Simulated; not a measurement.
# BiBr3 bilayer (AA) in a perpendicular field

What dipole does a perpendicular field induce in the BiBr3 bilayer (AA), and does the gap follow? A positive field points along +c.

Calculated with an electronic-structure code; plane-wave DFT, PBE-D3(BJ), built-in PAW.

## 1. Set-up

The cell holds 16 atoms: 12 Br and 4 Bi. Cell: a = 6.641 Å, b = 6.641 Å, c = 49.557 Å, α = 90.0°, β = 90.0°, γ = 120.0°. Regions: layer 1: BiBr3, 8 atoms (6 Br and 2 Bi); layer 2: BiBr3, 8 atoms (6 Br and 2 Bi). Vacuum lies along c.

As a file:

```cif
data_structure
_symmetry_space_group_name_H-M 'P 1'
_symmetry_Int_Tables_number 1
_cell_length_a 6.6410
_cell_length_b 6.6410
_cell_length_c 49.5566
_cell_angle_alpha 90.000
_cell_angle_beta 90.000
_cell_angle_gamma 120.000
_cell_volume 1892.78
loop_
_atom_site_label
_atom_site_type_symbol
_atom_site_fract_x
_atom_site_fract_y
_atom_site_fract_z
_atom_site_occupancy
Br1 Br 0.64000 0.00000 0.40661 1
Br2 Br 0.00000 0.64000 0.40661 1
Br3 Br 0.36000 0.36000 0.40661 1
Bi4 Bi 0.33333 0.66667 0.43716 1
Bi5 Bi 0.66667 0.33333 0.43716 1
Br6 Br 0.36000 0.00000 0.46771 1
Br7 Br 0.00000 0.36000 0.46771 1
Br8 Br 0.64000 0.64000 0.46771 1
Br9 Br 0.64000 0.00000 0.53229 1
Br10 Br 0.00000 0.64000 0.53229 1
Br11 Br 0.36000 0.36000 0.53229 1
Bi12 Bi 0.33333 0.66667 0.56284 1
Bi13 Bi 0.66667 0.33333 0.56284 1
Br14 Br 0.36000 0.00000 0.59339 1
Br15 Br 0.00000 0.36000 0.59339 1
Br16 Br 0.64000 0.64000 0.59339 1
```

## 2. Relaxing the slab

The starting cell is a guess, so the in-plane lattice and the atoms are relaxed first, with the slab cut off from its images along the normal.

The input, input.yaml:

```yaml
crystal:
  lattice:
    - [6.641, 0.0, 0.0]
    - [-3.3205, 5.7512747065, 0.0]
    - [0.0, 0.0, 49.5565919987]
  atoms:
    - { symbol: Br, position: [0.64, 0.0, 0.4066058457] }
    - { symbol: Br, position: [0.0, 0.64, 0.4066058457] }
    - { symbol: Br, position: [0.36, 0.36, 0.4066058457] }
    - { symbol: Bi, position: [0.3333333333, 0.6666666667, 0.4371597627] }
    - { symbol: Bi, position: [0.6666666667, 0.3333333333, 0.4371597627] }
    - { symbol: Br, position: [0.36, 0.0, 0.4677136797] }
    - { symbol: Br, position: [0.0, 0.36, 0.4677136797] }
    - { symbol: Br, position: [0.64, 0.64, 0.4677136797] }
    - { symbol: Br, position: [0.64, 0.0, 0.5322863203] }
    - { symbol: Br, position: [0.0, 0.64, 0.5322863203] }
    - { symbol: Br, position: [0.36, 0.36, 0.5322863203] }
    - { symbol: Bi, position: [0.3333333333, 0.6666666667, 0.5628402373] }
    - { symbol: Bi, position: [0.6666666667, 0.3333333333, 0.5628402373] }
    - { symbol: Br, position: [0.36, 0.0, 0.5933941543] }
    - { symbol: Br, position: [0.0, 0.36, 0.5933941543] }
    - { symbol: Br, position: [0.64, 0.64, 0.5933941543] }
  periodic: [true, true, false]
kpoints:
  mp_grid: { grid: [6, 6, 1] }
hamiltonian:
  xc: pbe
  dispersion: d3bj
scf:
  occupations: { method: fermi_dirac, width: 0.05 }
  convergence: { dr2_threshold: 1.0e-09 }
relax:
  f_tol: 0.004
  max_steps: 90
  cell: {}
output:
  write_potential: true
  write_density: true
  volumetric_format: npy
```

Command:

```console
$ dft run input.yaml --threads 4 --pin off --max-ram 12288MiB --backend cpu --events-out ev --progress --plain --runs-dir out
```

Numbers of over 12 decimals in the logs are rounded to 6 here.

Log:

```text
Warning: relax.cell: scf.convergence.dr2_threshold = 1e-9 eV is looser than the 4.31480451942e-10 eV advised for a relaxation that steers and ends on the stress (1e-10 eV for each atom of the cell: 16, times the square of relax.cell.stress_2d_tol = 0.05 N/m over 19.3 Å (the atoms' height at the walk's start and 5 Å past either face), 2.597e-2 GPa, over a crystal's default 0.05). What an SCF threshold leaves in a stress goes as its square root, and in the free energy as the threshold itself, and one threshold admits the most on a small cell: [figures from the program's tests cut] Set scf.convergence.dr2_threshold to 4.31480451942e-10 eV or tighter. [rest of the remark cut]
Engine: dft, aarch64-unknown-linux-gnu
Pseudopotentials: kind: paw
Pseudopotential: Br, paw, valence charge 7, recommended cutoff 420 eV (normal), Br.paw
Pseudopotential: Bi, paw, valence charge 15, recommended cutoff 420 eV (normal), Bi.paw
Functional definition: PBE
  parameter kappa = 0.804
  parameter beta = 0.066725
  exchange = pbe_x(kappa = kappa, mu = beta*pi^2/3)
  correlation = pbe_c(beta = beta)
Crystal: 16 atoms, lattice volume = 1892.775 Å³
Basis set: ecut = 420 eV, 36861 PW (Γ), exchange–correlation on 90×90×720 points (8 copies of the dense FFT grid, shifted against one another)
Bands: 88, of which v1, the nominal top of the filled ones, is band 72 counted from 1 (71 counted from 0)
Symmetry: 12 space group operations
Space group: P-31m (ITA 162), of the structure as read, at distance tolerance 1.2e-4 Å
k-points: 7 of 36
Non-local potential: Br, projectors of the file, l = 0: 2, l = 1: 2, l = 2: 2
Non-local potential: Bi, projectors of the file, l = 0: 2, l = 1: 2, l = 2: 2, l = 3: 2
PAW form: soft (Blöchl's): semilocal exchange-correlation on the pseudo side does not see the compensation charge
PAW one-centre angular grid: Br, 110 points (default); XC on 64 Gauss nodes
PAW one-centre angular grid: Bi, 590 points (default); XC on 64 Gauss nodes
Initial density: superposition of atomic densities (neutral atoms: chi_scale 0, normalization atom), corrected by the library's trained network
Initial wavefunctions: pseudopotential atomic-orbital guess
Functional: x = pbe(κ = 0.804, μ = 0.219515), c = pbe(β = 0.066725)
SCF iter   1: F=—  HF=-82992.613659 eV  |F-HF|=—  |Δ(HF+E_count)|=         —  Δρ=8.61e-4  dr2=3.16e-2  ethr=1.77e-3  ⟨swp⟩=19.3  Hψ=4675  notcnv=0  defer=8
preconditioner: auto → Resta (q_TF=auto, 1.776 Å⁻¹)  ε∞=1.6  [insulator: Δε(μ)=2.998 eV  Ē_g=10.863 eV  σ=0.050 eV  W_gap=1.00  n_scr=166 (ndim 8)  ℏωp=8.7 eV  f_vac=0.736  D(μ)=0.00/eV (n_scr^D=0)  ε∞_Penn≈1.6  vacuum switching on, ρ_ref=8.6e-3 e/Å³]
SCF iter   2: F=—  HF=-82992.617150 eV  |F-HF|=—  |Δ(HF+E_count)|=   3.49e-3  Δρ=4.25e-4  dr2=1.06e-2  ethr=2.20e-5  ⟨swp⟩=3.4  Hψ=1590  notcnv=0  defer=67
SCF iter   3: F=—  HF=-82992.616940 eV  |F-HF|=—  |Δ(HF+E_count)|=   2.10e-4  Δρ=2.60e-4  dr2=4.84e-3  ethr=7.35e-6  ⟨swp⟩=2.7  Hψ=958  notcnv=0  defer=67
SCF iter   4: F=—  HF=-82992.616775 eV  |F-HF|=—  |Δ(HF+E_count)|=   1.64e-4  Δρ=1.28e-4  dr2=5.10e-4  ethr=3.36e-6  ⟨swp⟩=2.3  Hψ=742  notcnv=0  defer=67
SCF iter   5: F=—  HF=-82992.616966 eV  |F-HF|=—  |Δ(HF+E_count)|=   1.90e-4  Δρ=4.92e-5  dr2=6.84e-5  ethr=3.54e-7  ⟨swp⟩=3.4  Hψ=1316  notcnv=0  defer=67
SCF iter   6: F=—  HF=-82992.617155 eV  |F-HF|=—  |Δ(HF+E_count)|=   1.90e-4  Δρ=1.18e-5  dr2=2.39e-6  ethr=4.75e-8  ⟨swp⟩=2.4  Hψ=957  notcnv=0  defer=67
SCF iter   7: F=—  HF=-82992.616911 eV  |F-HF|=—  |Δ(HF+E_count)|=   2.44e-4  Δρ=2.57e-6  dr2=1.46e-7  ethr=1.66e-9  ⟨swp⟩=3.6  Hψ=1367  notcnv=0  defer=67
SCF iter   8: F=—  HF=-82992.616911 eV  |F-HF|=—  |Δ(HF+E_count)|=   1.12e-7  Δρ=6.34e-7  dr2=1.39e-8  ethr=1.01e-10  ⟨swp⟩=2.9  Hψ=1251  notcnv=0  defer=66
SCF iter   9: F=-82992.616911 eV  HF=-82992.616911 eV  |F-HF|=7.01e-9  |Δ(HF+E_count)|=   2.28e-8  Δρ=1.85e-7  dr2=9.25e-10  ethr=1.00e-12  ⟨swp⟩=9.9  Hψ=5538  notcnv=0
SCF 1 converged in 9 iterations: F = -82992.616911 eV  dr2 = 9.25e-10
  greatest PAW one-centre occupation: 0.991 electrons in one spin orbital (limit 2), on the Bi atom at site 12 (counted from 0), in its partial waves of l = 2
relax step   1: F+E_penalty+E_count = -82992.61691129 eV  Δ(F+E_penalty+E_count) = +0.000e0 eV  max|allowed force component| = 2.928e0 eV/Å  Δτ_max = 0.0000 Å  P = +22.825 N/m  Ω = 1892.775 Å³  fix = [c, alpha, beta]  reactions: c +0.000 N/m  (9 SCF iters, accepted)
Crystal: 16 atoms, lattice volume = 1969.163 Å³
Basis set: ecut = 420 eV, 38529 PW (Γ), exchange–correlation on 90×90×720 points (8 copies of the dense FFT grid, shifted against one another)
Initial density: handed on by an earlier stage of this run
Initial wavefunctions: those handed on with the density
iter 1 solved again at ethr=4.95e-4 eV; its pass at ethr=3.10e-3 eV (dr2=7.13e-1 eV) is discarded
SCF iter   1: F=—  HF=-82999.040292 eV  |F-HF|=—  |Δ(HF+E_count)|=         —  Δρ=3.36e-3  dr2=7.01e-1  ethr=4.95e-4  ⟨swp⟩=3.1  Hψ=4304  notcnv=0
preconditioner: auto → Resta (q_TF=auto, 1.764 Å⁻¹)  ε∞=1.7  [insulator: Δε(μ)=2.996 eV  Ē_g=10.012 eV  σ=0.050 eV  W_gap=1.00  n_scr=164 (ndim 8)  ℏωp=8.5 eV  f_vac=0.730  D(μ)=0.00/eV (n_scr^D=0)  ε∞_Penn≈1.7  vacuum switching on, ρ_ref=7.3e-3 e/Å³]
SCF iter   2: F=—  HF=-82998.861373 eV  |F-HF|=—  |Δ(HF+E_count)|=   1.79e-1  Δρ=1.44e-3  dr2=7.09e-2  ethr=4.87e-4  ⟨swp⟩=4.0  Hψ=1361  notcnv=0  defer=16
SCF iter   3: F=—  HF=-82998.855901 eV  |F-HF|=—  |Δ(HF+E_count)|=   5.47e-3  Δρ=7.90e-4  dr2=1.70e-2  ethr=4.92e-5  ⟨swp⟩=3.4  Hψ=1184  notcnv=0  defer=27
SCF iter   4: F=—  HF=-82998.857532 eV  |F-HF|=—  |Δ(HF+E_count)|=   1.63e-3  Δρ=4.78e-4  dr2=2.33e-2  ethr=1.18e-5  ⟨swp⟩=3.4  Hψ=1311  notcnv=0  defer=28
SCF iter   5: F=—  HF=-82998.854856 eV  |F-HF|=—  |Δ(HF+E_count)|=   2.68e-3  Δρ=1.39e-4  dr2=3.42e-4  ethr=1.18e-5  ⟨swp⟩=2.0  Hψ=726  notcnv=0  defer=28
SCF iter   6: F=—  HF=-82998.854950 eV  |F-HF|=—  |Δ(HF+E_count)|=   9.44e-5  Δρ=4.93e-5  dr2=3.64e-5  ethr=2.38e-7  ⟨swp⟩=3.6  Hψ=1303  notcnv=0  defer=28
SCF iter   7: F=—  HF=-82998.855063 eV  |F-HF|=—  |Δ(HF+E_count)|=   1.12e-4  Δρ=1.05e-5  dr2=2.00e-6  ethr=2.52e-8  ⟨swp⟩=2.9  Hψ=1163  notcnv=0  defer=28
SCF iter   8: F=—  HF=-82998.854744 eV  |F-HF|=—  |Δ(HF+E_count)|=   3.18e-4  Δρ=2.49e-6  dr2=9.56e-8  ethr=1.39e-9  ⟨swp⟩=2.7  Hψ=1316  notcnv=0  defer=34
SCF iter   9: F=—  HF=-82998.854744 eV  |F-HF|=—  |Δ(HF+E_count)|=   1.52e-7  Δρ=7.43e-7  dr2=8.04e-9  ethr=6.64e-11  ⟨swp⟩=3.0  Hψ=1192  notcnv=0  defer=34
[...]
Initial wavefunctions: pseudopotential atomic-orbital guess (no wavefunctions were taken with the density)
iter 1 solved again at ethr=1.68e-6 eV; its pass at ethr=3.10e-3 eV (dr2=2.42e-3 eV) is discarded
SCF iter   1: F=—  HF=-82999.815049 eV  |F-HF|=—  |Δ(HF+E_count)|=         —  Δρ=3.03e-4  dr2=5.70e-5  ethr=1.68e-6  ⟨swp⟩=4.1  Hψ=6355  notcnv=0
preconditioner: auto → Resta (q_TF=auto, 1.733 Å⁻¹)  ε∞=1.7  [insulator: Δε(μ)=2.823 eV  Ē_g=9.435 eV  σ=0.050 eV  W_gap=1.00  n_scr=164 (ndim 8)  ℏωp=8.1 eV  f_vac=0.727  D(μ)=0.00/eV (n_scr^D=0)  ε∞_Penn≈1.7  vacuum switching on, ρ_ref=6.5e-3 e/Å³]
SCF iter   2: F=—  HF=-82999.847908 eV  |F-HF|=—  |Δ(HF+E_count)|=   3.29e-2  Δρ=1.52e-4  dr2=1.65e-5  ethr=3.96e-8  ⟨swp⟩=3.7  Hψ=1660  notcnv=0
SCF iter   3: F=—  HF=-82999.860299 eV  |F-HF|=—  |Δ(HF+E_count)|=   1.24e-2  Δρ=3.45e-5  dr2=8.08e-6  ethr=1.15e-8  ⟨swp⟩=2.6  Hψ=1178  notcnv=0  defer=1
SCF iter   4: F=—  HF=-82999.861442 eV  |F-HF|=—  |Δ(HF+E_count)|=   1.14e-3  Δρ=6.63e-6  dr2=2.19e-6  ethr=5.61e-9  ⟨swp⟩=2.3  Hψ=889  notcnv=0  defer=2
SCF iter   5: F=—  HF=-82999.861476 eV  |F-HF|=—  |Δ(HF+E_count)|=   3.37e-5  Δρ=2.64e-6  dr2=2.17e-7  ethr=1.52e-9  ⟨swp⟩=2.3  Hψ=897  notcnv=0  defer=2
SCF iter   6: F=—  HF=-82999.861486 eV  |F-HF|=—  |Δ(HF+E_count)|=   9.78e-6  Δρ=8.27e-7  dr2=1.55e-8  ethr=1.50e-10  ⟨swp⟩=2.4  Hψ=836  notcnv=0  defer=2
SCF iter   7: F=—  HF=-82999.861487 eV  |F-HF|=—  |Δ(HF+E_count)|=   1.52e-6  Δρ=1.86e-7  dr2=1.33e-9  ethr=1.08e-11  ⟨swp⟩=2.9  Hψ=1216  notcnv=0  defer=2
iter 8 met the thresholds in force, and the SCF goes on: an eigenvalue changes by 1.49 meV, over its tolerance of 1.02 meV (output.eigenvalues, Limitations)
SCF iter   8: F=-82999.861487 eV  HF=-82999.861487 eV  |F-HF|=1.85e-8  |Δ(HF+E_count)|=   1.68e-8  Δρ=5.78e-8  dr2=1.51e-10  ethr=1.00e-12  ⟨swp⟩=24.1  Hψ=4850  notcnv=0
SCF iter   9: F=-82999.861487 eV  HF=-82999.861487 eV  |F-HF|=1.56e-9  |Δ(HF+E_count)|=   1.74e-8  Δρ=1.04e-8  dr2=2.02e-12  ethr=1.00e-12  ⟨swp⟩=7.1  Hψ=3550  notcnv=0
SCF 8 converged in 9 iterations: F = -82999.861487 eV  dr2 = 2.02e-12
relax step   8: F+E_penalty+E_count = -82999.86148745 eV  Δ(F+E_penalty+E_count) = -7.961e-3 eV  max|allowed force component| = 1.299e-3 eV/Å  Δτ_max = 0.0000 Å  P = +0.001 N/m  Ω = 2195.602 Å³  fix = [c, alpha, beta]  reactions: c +0.000 N/m  stress off target by 1.07e-3 N/m on what of the cell is left free  SCF on the basis re-selected at this cell (its energy is not comparable with the rows above)  (9 SCF iters)
basis re-selected at this cell: Δ(F+E_penalty+E_count) = -7.961e-3 eV, ΔP = +0.007 N/m vs the last step (what re-selecting the basis moved, of the pressure what is left beyond the Pulay correction that the steps carried, after the strain that the cell walked since its last selection, with what the two solves' SCF thresholds leave and, on support functions, any second-order correction that the steps lacked; it is no measure of the basis error at this ecutwfc). The dense FFT grid was sized anew with the basis: this SCF ran on 48×48×360 points, the steps before it on 45×45×360, so part of this shift can come from that change (see relax.cell in the input reference). [rest of the remark cut]
WARN: The output density's exchange-correlation potential varies sharply where the density is thin. Do not read a vacuum level from v_tot or v_xc, or from such a field of the output density. On a cell that repeats whose density bears no net charge and no dipole along the vacuum's axis use v_es (v_loc + v_h of the components); under efield.dipole_correction with no amplitude use v_es + v_field, which holds any externa [...]
SCF converged after 9 iterations
an eigenvalue changed by more than its tolerance at an iteration that met the thresholds in force, so the SCF went on 1 time: the last check found none over its tolerance
Free energy (F): -82999.861487 eV
Harris-Foulkes:  -82999.861487 eV  (|F-HF|=1.56e-9)
Internal energy: -82999.861487 eV  (E = F + TS)
E sigma→0 (E₀):  -82999.861487 eV
Fermi energy:    -5.612081 eV
--- Per-component energies (eV) ---
  E_band       = -2406.247854
  E_kinetic    = 2793.444301
  E_local      = -365436.547439  (includes V_loc(G=0)·N_el)
  E_nonlocal   = 3095.050330
  E_hartree    = 180118.971274
  E_xc         = -3775.163949
  E_vxc        = -1813.128056  (∫ρ·V_xc dr)
  E_paw        = -69610.801756  (= ΣΔE_a)
  E_vpaw       = -1283.007527  (= ΣTr[D̂ρ^β])
  E_aug_tail   = -0.001765  (compensation charges beyond the density's cutoff)
  E_ewald      = 169818.588490
  E_disp       = -3.400974  (pairwise vdW)
  E_smearing   = -0.000000  (= −TS)
  E_closure    = 0.000000  (closes the sum)
  Σ components = -82999.861487   (vs F -82999.861487, Δ=0.00e0)
--- Forces (eV/Å), atoms counted from 1 ---
  atom   1  Br    -0.00069514     0.00000000    -0.00014415
  atom   2  Br     0.00034757    -0.00060201    -0.00014415
  atom   3  Br     0.00034757     0.00060201    -0.00014415
  atom   4  Bi    -0.00000000    -0.00000000    -0.00078597
  atom   5  Bi    -0.00000000     0.00000000    -0.00078597
  atom   6  Br     0.00129947    -0.00000000    -0.00018045
  atom   7  Br    -0.00064973     0.00112537    -0.00018045
  atom   8  Br    -0.00064973    -0.00112537    -0.00018045
  atom   9  Br    -0.00129947    -0.00000000     0.00018045
  atom  10  Br     0.00064973    -0.00112537     0.00018045
  atom  11  Br     0.00064973     0.00112537     0.00018045
  atom  12  Bi     0.00000000     0.00000000     0.00078597
  atom  13  Bi     0.00000000    -0.00000000     0.00078597
  atom  14  Br     0.00069514    -0.00000000     0.00014415
  atom  15  Br    -0.00034757     0.00060201     0.00014415
  atom  16  Br    -0.00034757    -0.00060201     0.00014415
  max |Σ_I F_I| component: 9.00e-18 eV/Å
--- 2D stress c σ (N/m, compression-positive) ---
        0.001072       0.000000       0.000000
        0.000000       0.001072       0.000000
        0.000000       0.000000       0.000000
  P = ½ c Tr σ = 0.0011 N/m
--- Band table (eV; the first three rows and the last of 7) ---
  k-point 0: bands = [... 68 lower, -7.4008, -7.4008, -7.1785, -7.0975, -4.2745, -4.1324, -3.5567, -3.5567, ... 12 higher]
  k-point 1: bands = [... 68 lower, -7.3455, -7.2636, -7.1744, -7.0968, -4.0862, -3.9788, -3.5390, -3.5060, ... 12 higher]
  k-point 2: bands = [... 68 lower, -7.2623, -7.2545, -7.1729, -7.1494, -3.8714, -3.7646, -3.5299, -3.4656, ... 12 higher]
  k-point 6: bands = [... 68 lower, -7.3926, -7.3926, -7.2342, -7.2342, -3.8720, -3.8720, -3.6502, -3.6502, ... 12 higher]
  ° read free of the cell's end (the report's vacuum.weakly_bound_levels)
--- Relaxed structure (7 steps of the walk, 7 accepted, 1 SCFs on fresh bases) ---
  F+E_penalty+E_count = -82999.86148745 eV   max|allowed force component| = 1.299e-3 eV/Å   (the final SCF, on the basis selected at the relaxed cell)
  cell:  # Å, volume = 2195.6019 Å³
    - [7.152548, 0, 0.0]
    - [-3.576274, 6.194288, 0.0]
    - [0.0, 0.0, 49.5565919987]
  atoms:
    - { symbol: Br, position: [0.653908, 7.163574104323287e-19, 0.401357] }
    - { symbol: Br, position: [0.0, 0.653908, 0.401357] }
    - { symbol: Br, position: [0.346092, 0.346092, 0.401357] }
    - { symbol: Bi, position: [0.333333, 0.666667, 0.435477] }
    - { symbol: Bi, position: [0.666667, 0.333333, 0.435477] }
    - { symbol: Br, position: [0.334576, 7.163574104323286e-19, 0.468587] }
    - { symbol: Br, position: [0.0, 0.334576, 0.468587] }
    - { symbol: Br, position: [0.665424, 0.665424, 0.468587] }
    - { symbol: Br, position: [0.665424, 7.163574104323287e-19, 0.531413] }
    - { symbol: Br, position: [0.0, 0.665424, 0.531413] }
    - { symbol: Br, position: [0.334576, 0.334576, 0.531413] }
    - { symbol: Bi, position: [0.333333, 0.666667, 0.564523] }
    - { symbol: Bi, position: [0.666667, 0.333333, 0.564523] }
    - { symbol: Br, position: [0.346092, 7.163574104323286e-19, 0.598643] }
    - { symbol: Br, position: [-5.551115123125783e-17, 0.346092, 0.598643] }
    - { symbol: Br, position: [0.653908, 0.653908, 0.598643] }
```

Wall time 3.4 min (4 threads of Arm Neoverse V1, shared host); peak memory 4.9 GiB; 13 min of CPU time.

Step by step:

```csv
step,energy less that of the first step (eV),largest force component (eV/Å),volume (Å³)
1,0.0000,2.9275,1892.78
2,-6.2378,0.6760,1969.16
3,-7.0981,0.2204,2076.08
4,-7.2083,0.0452,2151.09
5,-7.2335,0.0227,2188.80
6,-7.2362,0.0198,2192.35
7,-7.2366,0.0010,2195.60
8*,-7.2446,0.0013,2195.60
```

Relaxation steps marked * repeat the geometry before them on a plane-wave basis chosen anew for their cell, so energy and pressure can jump there.

The run keeps the 12 symmetry operations that it works with, so distortions that break them were not tested.

```csv
cell as run,before,after,change
a (Å),6.641,7.153,+7.7 %
b (Å),6.641,7.153,+7.7 %
```

The atoms that moved most (Å, along periodic axes as changes of fractional coordinates times the final cell, across vacuum about the mean position):

```csv
atom,dx,dy,dz,length
Br16,0.050,0.086,0.260,0.278
Br15,0.050,-0.086,0.260,0.278
Br14,-0.099,0.000,0.260,0.278
Br1,0.099,0.000,-0.260,0.278
Br3,-0.050,-0.086,-0.260,0.278
Br2,-0.050,0.086,-0.260,0.278
Br9,0.182,0.000,-0.043,0.187
Br10,-0.091,0.157,-0.043,0.187
```

Numbers from this step:

```
gap on the k-mesh : 2.822 eV
```

The lattice constant a goes from 6.641 to 7.153 Å.

(Continued in part 2 of 3.)

[Logs are printed without paths, hosts, clocks, repeated set-up lines and the standing remarks that a program may print on its own settings, such as how far it seeks lower states.]

[Hosts, paths, dates, database ids (printed as entryN), source tags and the programs' standing remarks are cut or masked in the printed files.]

[Maps of the electrostatic potential energy from the program leave out the sawtooth potential of an applied field or a dipole correction, so their vacuum need not be flat; planar profiles and work functions include it.]
